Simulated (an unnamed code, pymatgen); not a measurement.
**Powder pattern of Y2B**

Space group R-3m (no. 166), a = 3.7482 Å, c = 18.9101 Å.

```csv
site,atom,x,y,z
6c,Y,0,0,0.7421
3a,B,0,0,0
```

The structure is made up (other elements in a known structure type) and was relaxed with DFT (PBE) in that symmetry; it need not be stable.

Q: Which lines appear with neutrons of λ = 1 Å (absorption by B left out) between 1° and 55°, and how strong are they (lines of intensity 0.5 or more; isotropic B of 0.35 Å² (Y) and 0.61 Å² (B))?

```csv
2θ (°),d (Å),I,hkl
9.099,6.3034,25.6,003
17.983,3.1993,6.9,101
18.257,3.1517,10.1,006
18.746,3.0702,32.5,012
21.538,2.6760,100.0,104
27.867,2.0764,15.8,107
30.338,1.9108,46.1,018
30.947,1.8741,50.0,110
32.322,1.7964,12.0,113
35.637,1.6340,6.3,1 0 10
36.022,1.6171,1.7,021
36.167,1.6108,16.0,116
36.429,1.5996,8.9,202
36.998,1.5758,8.9,0 0 12
38.018,1.5351,32.2,024
38.431,1.5192,13.2,0 1 11
42.126,1.3912,6.9,027
43.888,1.3380,22.2,208
44.255,1.3274,1.0,1 0 13
46.733,1.2607,4.2,0 0 15
47.274,1.2471,2.4,0 1 14
47.905,1.2316,3.6,0 2 10
48.208,1.2243,1.8,211
48.529,1.2167,10.4,122
48.982,1.2061,30.6,1 1 12
49.800,1.1875,37.9,214
50.133,1.1802,7.8,2 0 11
53.179,1.1171,8.6,217
53.516,1.1106,10.2,1 0 16
54.666,1.0889,28.9,128
54.978,1.0832,0.7,0 2 13
```

The strongest lines are 104 at 21.54°, 110 at 30.95° and 018 at 30.34°. These are simulated lines (pymatgen; kinematic powder neutron diffraction, constant wavelength, bound coherent scattering lengths of natural elements, Lorentz factor 1/(sin² θ cos θ), nuclear scattering alone). In this Laue class inequivalent planes fall at the same angle; a line is named by one strong member, which may differ between radiations.

Intensity goes as |F|² × multiplicity × Lorentz factor, with F = Σ b exp(−B s²) × Σ exp 2πi(hx + ky + lz) over the elements, s = sin θ/λ (b in fm):

| hkl | s (Å⁻¹) | Y: b·T × phase sum | B: b·T × phase sum | abs F | m | L | I |
| --- | --- | --- | --- | --- | --- | --- | --- |
| 104 | 0.187 | 7.66 × (5.88) | 5.19 × (3.00) | 60.6 | 6 | 29.2 | 100.0 |
| 110 | 0.267 | 7.56 × (6.00) | 5.07 × (3.00) | 60.6 | 6 | 14.6 | 50.0 |
| 202 | 0.313 | 7.49 × (-5.97) | 4.99 × (3.00) | 29.7 | 6 | 10.8 | 8.9 |

For 104, |F| is 99 % of what all atoms in phase would give; for 202 it is 50 %.

What the underlying runs cost (Y2B), all on 4 threads of Arm Neoverse V2, shared host:

| program | run | level | atoms | k-mesh | cutoff | wall time |
| --- | --- | --- | --- | --- | --- | --- |
| pymatgen | neutron powder pattern | – | – | – | – | 1.1 s |
| unnamed code | cell relaxation | PBE | 3 | 9×9×9 | 420 eV | 11 s |

[Logs are printed without paths, hosts, clocks, repeated set-up lines and the standing remarks that a program may print on its own settings, such as how far it seeks lower states.]

[A formula made up here can match a known compound.]
